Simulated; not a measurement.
# Lattice dynamics of Ba(110) slab, 3 layers, part 2 of 3

How does Ba(110) slab, 3 layers vibrate, and is this structure a minimum?

DFT LDA, scalar-relativistic, plane waves, PAW; PAW set soft_1.

So far: Starting point; Bringing the structure to rest.

## (3) Relaxing to small forces for the phonons

Phonons need a cell at rest on their own settings, so the relaxation is repeated with tight tolerances on forces and stress, using the mesh and the filling of the phonon run that follows.

input.yaml

```yaml
crystal:
  lattice:
    - [2.2883671179, 3.4368098336, 0.0]
    - [-2.2883671179, 3.4368098336, 0.0]
    - [0.0, 0.0, 37.9986632244]
  atoms:
    - { symbol: Ba, position: [0.0, 0.0, 0.176134696] }
    - { symbol: Ba, position: [0.5, 0.5, 0.2644744353] }
    - { symbol: Ba, position: [0.0, 0.0, 0.3528141747] }
  periodic: [true, true, false]
kpoints:
  mp_grid: { grid: [12, 12, 1] }
hamiltonian:
  xc: lda
  pseudopotentials: { kind: paw, paw: { folder: soft_1 }, xc_functional: pbe }
scf:
  occupations: { method: methfessel_paxton, width: 0.2 }
output:
  forces: true
  stress: true
  eigenvalues: true
  write_density: true
  write_potential: true
  elf: true
  volumetric_format: npy
relax:
  adjacent_minimum: "off"
  f_tol: 0.001
  max_steps: 60
  cell: { stress_2d_tol: 0.002 }
```

Run with:

```
dft run input.yaml --threads 8 --pin off --max-ram 16384MiB --backend cpu --events-out ev --progress --plain --runs-dir out
```

Numbers of over 12 decimals in the logs are rounded to 6 here.

The program printed:

```text
[...]
Crystal: 3 atoms, lattice volume = 597.695 Å³
Basis set: ecut = 420 eV, 11647 PW (Γ)
Bands: 19, of which v1, the nominal top of the filled ones, is band 15 counted from 1 (14 counted from 0)
Symmetry: 8 space group operations
[...]
k-points: 43 of 144
[...]
k-point 42: bands = [... 11 lower, -16.1641, -3.4476, -3.2131, -3.2082, -3.0827, -2.4564, -1.4389, -1.2279]
--- Relaxed structure (5 steps of the walk, 5 accepted, 1 SCFs on fresh bases) ---
[...]
cell:  # Å, volume = 599.0304 Å³
    - [2.282537, 3.453287, 0]
    - [-2.282537, 3.453287, 0]
    - [0, 0, 37.9986632244]
  atoms:
    - { symbol: Ba, position: [0, 0, 0.175889] }
    - { symbol: Ba, position: [0.5, 0.5, 0.264474] }
    - { symbol: Ba, position: [0, 0, 0.353060] }
[key lines of the parts left out:]
SCF converged after 6 iterations
Free energy (F): -17338.294438 eV
Fermi energy:    -2.562438 eV
P = ½ c Tr σ = -0.0001 N/m
```

The job ended after 35 s (8 threads of Arm Neoverse V2, shared host; peak memory 1.4 GiB; 4.4 min of CPU time).

The steps of the relaxation:

```
step  energy less that of the first step (eV)  largest force component (eV/Å)  volume (Å³)
   1                                   0.0000                          0.0035       597.69
   2                                  -0.0001                          0.0026       598.12
   3                                  -0.0002                          0.0012       599.90
   4                                  -0.0002                          0.0003       598.95
   5                                  -0.0002                          0.0000       599.03
  6*                                  -0.0002                          0.0000       599.03
```

Relaxation steps marked * repeat the geometry before them on a plane-wave basis chosen anew for their cell, so energy and pressure can jump there.

The run keeps the 8 symmetry operations that it works with, so distortions that break them were not tested.

```
cell as run  before  after  change
      a (Å)   4.129  4.139  +0.3 %
      b (Å)   4.129  4.139  +0.3 %
      γ (°)   67.31  66.93  -0.6 %
```

The relaxed structure:

```xyz
3
Lattice="2.2825 3.4533 0.0000 -2.2825 3.4533 0.0000 0.0000 0.0000 37.9987" Properties=species:S:1:pos:R:3
Ba    0.0000    0.0000    6.6835
Ba    0.0000    3.4533   10.0497
Ba    0.0000    0.0000   13.4158
```

Numbers from this step:

```yaml
area_per_atom: 5.255 Å²
```

Valence density in the ac plane at fractional y = 0.000, with atoms of Ba within 0.2 Å of it. It is the smooth field of the valence electrons, not physical close to the nuclei.

Ten steps, logarithmic in the rise over the least value, from '0' (0.0 e/Å³) to '9' (1.2 e/Å³), each cell a mean:
```
00000000000000
00000000000000
00000000000000
00000000000000
00000000000000
00000000000000
00000000000000
00000000000000
00000000000000
00000000000000
00000000000000
00000000000000
00000000000000
00000000000000
76543222223466
99986433457999
66543333334456
33333333333333
44433333333344
99986433457999
88764322235678
00000000000000
00000000000000
00000000000000
```
Columns run along a (4.1 Å), rows up along c (38.0 Å). Atoms in or near the plane, at fractional coordinates: Ba at (0.00, 0.18), Ba at (0.00, 0.35).

ELF in the ac plane at fractional y = 0.000, with atoms of Ba within 0.2 Å of it. It is the smooth field of the valence electrons, not physical close to the nuclei.

Values, 24 rows by 14 columns, each cell a mean:
```
0.00 0.00 0.00 0.00 0.00 0.00 0.00 0.00 0.00 0.00 0.00 0.00 0.00 0.00
0.00 0.00 0.00 0.00 0.00 0.00 0.00 0.00 0.00 0.00 0.00 0.00 0.00 0.00
0.00 0.00 0.00 0.00 0.00 0.00 0.00 0.00 0.00 0.00 0.00 0.00 0.00 0.00
0.00 0.00 0.00 0.00 0.00 0.00 0.00 0.00 0.00 0.00 0.00 0.00 0.00 0.00
0.00 0.00 0.00 0.00 0.00 0.00 0.00 0.00 0.00 0.00 0.00 0.00 0.00 0.00
0.00 0.00 0.00 0.00 0.00 0.00 0.00 0.00 0.00 0.00 0.00 0.00 0.00 0.00
0.00 0.00 0.00 0.00 0.00 0.00 0.00 0.00 0.00 0.00 0.00 0.00 0.00 0.00
0.00 0.00 0.00 0.00 0.00 0.00 0.00 0.00 0.00 0.00 0.00 0.00 0.00 0.00
0.00 0.00 0.00 0.00 0.00 0.00 0.00 0.00 0.00 0.00 0.00 0.00 0.00 0.00
0.00 0.00 0.00 0.00 0.00 0.00 0.00 0.00 0.00 0.00 0.00 0.00 0.00 0.00
0.00 0.00 0.00 0.00 0.00 0.00 0.00 0.00 0.00 0.00 0.00 0.00 0.00 0.00
0.00 0.00 0.00 0.00 0.00 0.00 0.00 0.00 0.00 0.00 0.00 0.00 0.00 0.00
0.00 0.00 0.00 0.00 0.00 0.00 0.00 0.00 0.00 0.00 0.00 0.00 0.00 0.00
0.03 0.04 0.04 0.06 0.07 0.09 0.10 0.10 0.10 0.08 0.06 0.05 0.04 0.04
0.40 0.38 0.31 0.22 0.13 0.14 0.21 0.24 0.18 0.13 0.15 0.24 0.34 0.39
0.33 0.48 0.81 0.78 0.44 0.18 0.13 0.15 0.12 0.22 0.60 0.81 0.72 0.42
0.36 0.34 0.29 0.24 0.23 0.28 0.37 0.40 0.34 0.27 0.23 0.25 0.31 0.35
0.38 0.35 0.26 0.21 0.16 0.13 0.11 0.11 0.12 0.14 0.17 0.22 0.30 0.36
0.28 0.27 0.23 0.22 0.24 0.30 0.36 0.38 0.34 0.28 0.23 0.22 0.25 0.27
0.36 0.48 0.77 0.71 0.40 0.17 0.15 0.17 0.14 0.21 0.54 0.75 0.69 0.43
0.51 0.51 0.45 0.34 0.18 0.13 0.19 0.23 0.16 0.13 0.24 0.37 0.49 0.51
0.04 0.04 0.05 0.06 0.09 0.11 0.14 0.14 0.13 0.11 0.08 0.06 0.04 0.04
0.01 0.01 0.01 0.01 0.01 0.01 0.01 0.01 0.01 0.01 0.01 0.01 0.01 0.01
0.00 0.00 0.00 0.00 0.00 0.00 0.00 0.00 0.00 0.00 0.00 0.00 0.00 0.00
```
Columns run along a (4.1 Å), rows up along c (38.0 Å). Atoms in or near the plane, at fractional coordinates: Ba at (0.00, 0.18), Ba at (0.00, 0.35).

Electrostatic potential energy in the ac plane at fractional y = 0.000, with atoms of Ba within 0.2 Å of it. With pseudopotentials it is smooth inside the atoms' cores, unlike the true potential.

Values in eV, 24 rows by 14 columns, each cell a mean:
```
  0   0   0   0   0   0   0   0   0   0   0   0   0   0
  0   0   0   0   0   0   0   0   0   0   0   0   0   0
  0   0   0   0   0   0   0   0   0   0   0   0   0   0
  0   0   0   0   0   0   0   0   0   0   0   0   0   0
  0   0   0   0   0   0   0   0   0   0   0   0   0   0
  0   0   0   0   0   0   0   0   0   0   0   0   0   0
  0   0   0   0   0   0   0   0   0   0   0   0   0   0
  0   0   0   0   0   0   0   0   0   0   0   0   0   0
  0   0   0   0   0   0   0   0   0   0   0   0   0   0
  0   0   0   0   0   0   0   0   0   0   0   0   0   0
  0   0   0   0   0   0   0   0   0   0   0   0   0   0
  0   0   0   0   0   0   0   0   0   0   0   0   0   0
  0   0   0   0   0   0   0   0   0   0   0   0   0   0
  0   0   0   0   0   0   0   0   0   0   0   0   0   0
-11 -10  -7  -5  -3  -2  -1  -1  -1  -2  -3  -5  -8 -10
-36 -36 -33 -22  -9  -5  -2  -2  -3  -6 -13 -26 -35 -36
 -8  -7  -5  -3  -2  -1   0   0   0  -1  -2  -4  -6  -7
  0  -1  -1  -1  -1  -2  -2  -2  -2  -2  -1  -1  -1   0
 -4  -3  -2  -2  -1  -1   0   0   0  -1  -1  -2  -3  -3
-34 -33 -30 -21  -9  -4  -2  -2  -3  -5 -12 -24 -32 -33
-17 -16 -12  -8  -4  -2  -1  -1  -2  -3  -5  -9 -14 -16
 -1  -1  -1  -1   0   0   0   0   0   0   0  -1  -1  -1
  0   0   0   0   0   0   0   0   0   0   0   0   0   0
  0   0   0   0   0   0   0   0   0   0   0   0   0   0
```
Columns run along a (4.1 Å; values clipped at the 3rd and 97th percentile), rows up along c (38.0 Å). Atoms in or near the plane, at fractional coordinates: Ba at (0.00, 0.18), Ba at (0.00, 0.35).

The largest force component left is 0.031 meV/Å, within the tolerances set.

## (4) Zone-centre response

The zone centre comes first: it holds the modes that light can see, as far as symmetry allows. No field response is asked, since the mesh shows no gap.

input.yaml, the sections that differ from step 3:

```yaml
crystal:
  lattice:
    - [2.2825371265, 3.4532874753, 0.0]
    - [-2.2825371265, 3.4532874753, 0.0]
    - [0.0, 0.0, 37.9986632244]
  atoms:
    - { symbol: Ba, position: [0.0, 0.0, 0.1758885949] }
    - { symbol: Ba, position: [0.5, 0.5, 0.2644744353] }
    - { symbol: Ba, position: [0.0, 0.0, 0.3530602758] }
  periodic: [true, true, false]
output:
  eigenvalues: true
phonons:
  method: dfpt
# kpoints, hamiltonian, scf: as in step 3
# relax: removed
```

The program printed:

```text
Warning: crystal.symmetry: narrowed to the stabiliser of the run's FFT grids — unitary ops 8 → 4. A phonons.method: dfpt run fills in the rows of the dynamical matrix that it does not solve by its symmetry operations, which is exact only for operations that map its FFT grids onto themselves: filled in by any other, the frequencies could depend on the order in which like atoms are typed, or, by more than the grids' own error, on where the crystal sits among the grids' points. Excluded: 4 operations. The run can therefore solve more perturbations, solve them on more k-points, or both, and cost more. [rest of the remark cut]
[...]
Crystal: 3 atoms, lattice volume = 599.030 Å³
Basis set: ecut = 420 eV, 11647 PW (Γ), exchange–correlation on 60×60×512 points (8 copies of the dense FFT grid, shifted against one another)
Bands: 19, of which v1, the nominal top of the filled ones, is band 15 counted from 1 (14 counted from 0)
Symmetry: 8 space group operations
k-points: 43 of 144 (irreducible under 4 space group operations)
[...]
SCF iter   1: F=—  HF=-17339.445666 eV  |F-HF|=—  |Δ(HF+E_count)|=         —  Δρ=6.99e-3  dr2=8.61e0  ethr=3.10e-3  ⟨swp⟩=17.6  Hψ=20525  notcnv=0
automatic band count: the SCF goes on with 23 bands, as 19 were too few: they end inside the smearing window of the response
[...]
SCF iter   2: F=—  HF=-17339.741413 eV  |F-HF|=—  |Δ(HF+E_count)|=   2.96e-1  S|Δr|=    0.00e0  Δρ=1.13e-2  dr2=2.71e1  ethr=3.10e-3  ⟨swp⟩=8.7  Hψ=3900  notcnv=0  defer=46  recentre
[...]
SCF iter  14: F=-17338.294427 eV  HF=-17338.294427 eV  |F-HF|=2.55e-11  |Δ(HF+E_count)|=   3.42e-9  S|Δr|=    0.00e0  Δρ=9.29e-9  dr2=1.87e-12  ethr=1.00e-12  ⟨swp⟩=18.7  Hψ=8617  notcnv=0
SCF 1 converged in 14 iterations: F = -17338.294427 eV  dr2 = 1.87e-12
[...]
DFPT response loops at Γ: preconditioner auto → none (partly filled bands, converged f_vac=0.664); β = 0.50; Broyden in place of MSR1
SCF converged after 14 iterations
[...]
Free energy (F): -17338.294427 eV
[...]
Internal energy: -17338.308420 eV  (E = F + TS)
E sigma→0 (E₀):  -17338.297925 eV
Entropy (-TS):   0.013994 eV (4.665 meV/atom)
Fermi energy:    -2.562462 eV
[...]
--- Band table (eV; the first three rows and the last of 43) ---
  k-point 0: bands = [... 11 lower, -15.9561, -5.1865, -4.5281, -3.8351, -2.2497, -2.1644, -1.6433 (-1.6433°), -1.3698 (-1.3698°), ... 4 higher]
  k-point 1: bands = [... 11 lower, -15.9750, -5.0648, -4.4122, -3.7115, -2.2329, -2.1275, -1.6717 (-1.6717°), -1.4250 (-1.4250°), ... 4 higher]
  k-point 2: bands = [... 11 lower, -16.0049, -4.7266, -4.1034, -3.3866, -2.2162, -2.0514, -1.7726, -1.6464 (-1.6464°), ... 4 higher]
  k-point 42: bands = [... 11 lower, -16.1641, -3.4476, -3.2131, -3.2082, -3.0827, -2.4564, -1.4389, -1.2279, ... 4 higher]
  ° read free of the cell's end (the report's vacuum.weakly_bound_levels)
--- Phonons (Γ-DFPT): 9 representative perturbations + reference, on 43 of 144 k-points (Σ response iterations 32) ---
  ASR residual: 6.414e-5 → 0.000e0 eV/Å²; symmetrization residual: 1.613e-5 eV/Å²
  The last average, over the group as it would stand without the narrowing to the FFT grids, took up to 3.335e-6 eV/Å² of the zone centre's force constants
  ASR residual per site (eV/Å²): 1.27e-5 6.41e-5 1.25e-5
  Γ frequencies (cm⁻¹): 0.00 0.00 0.00 11.05 12.44 28.95 40.29 48.24 73.52
  non-analytic LO–TO correction: not included (Born effective charges unavailable; polar crystals: no LO–TO splitting at Γ)
```

It took 87 s on 8 threads; peak memory 2.7 GiB; 11 min of CPU time.

In the SCF lines HF is the Harris–Foulkes energy and dr2 the Hartree energy of the density residual, in eV; the loop may stop once dr2 is under the threshold and the program's other checks hold. Hψ counts applications of the Hamiltonian.

This step gave:

```
sum-rule residual before enforcement                    : 6.41e-5 eV/Å²
point group                                             : mmm
highest optical mode at the zone centre (no LO-TO term) : 73.52 cm⁻¹
lowest optical zone-centre mode                         : 11.05 cm⁻¹
```

Patterns of degenerate modes are one choice out of their space. Modes at Γ:

```
mode  frequency (cm⁻¹)  symmetry
   1               0.0  acoustic
   2               0.0  acoustic
   3               0.0  acoustic
   4              11.1       B3g
   5              12.4       B2u
   6              28.9       B2g
   7              40.3        Ag
   8              48.2       B3u
   9              73.5       B1u
```

Displacements in mode 5 (12.4 cm⁻¹), the largest set to 1:
```
Ba1  0.00 -0.50  0.00
Ba2  0.00  1.00  0.00
Ba3  0.00 -0.50  0.00
```

Displacements in mode 6 (28.9 cm⁻¹), the largest set to 1:
```
Ba1 -1.00  0.00  0.00
Ba2  0.00  0.00  0.00
Ba3  1.00  0.00  0.00
```

Before it was imposed, the acoustic sum rule was missed by 6.4e-5 eV/Å². Small misses are needed for a sound result but don't prove that mesh and cutoff are converged. The lowest optical mode is real, 11.1 cm⁻¹.

[end of part 2 of 3]

[Logs are printed without paths, hosts, clocks, repeated set-up lines and the standing remarks that a program may print on its own settings, such as how far it seeks lower states.]

[Hosts, paths, dates, database ids (printed as entryN), source tags and the programs' standing remarks are cut or masked in the printed files.]
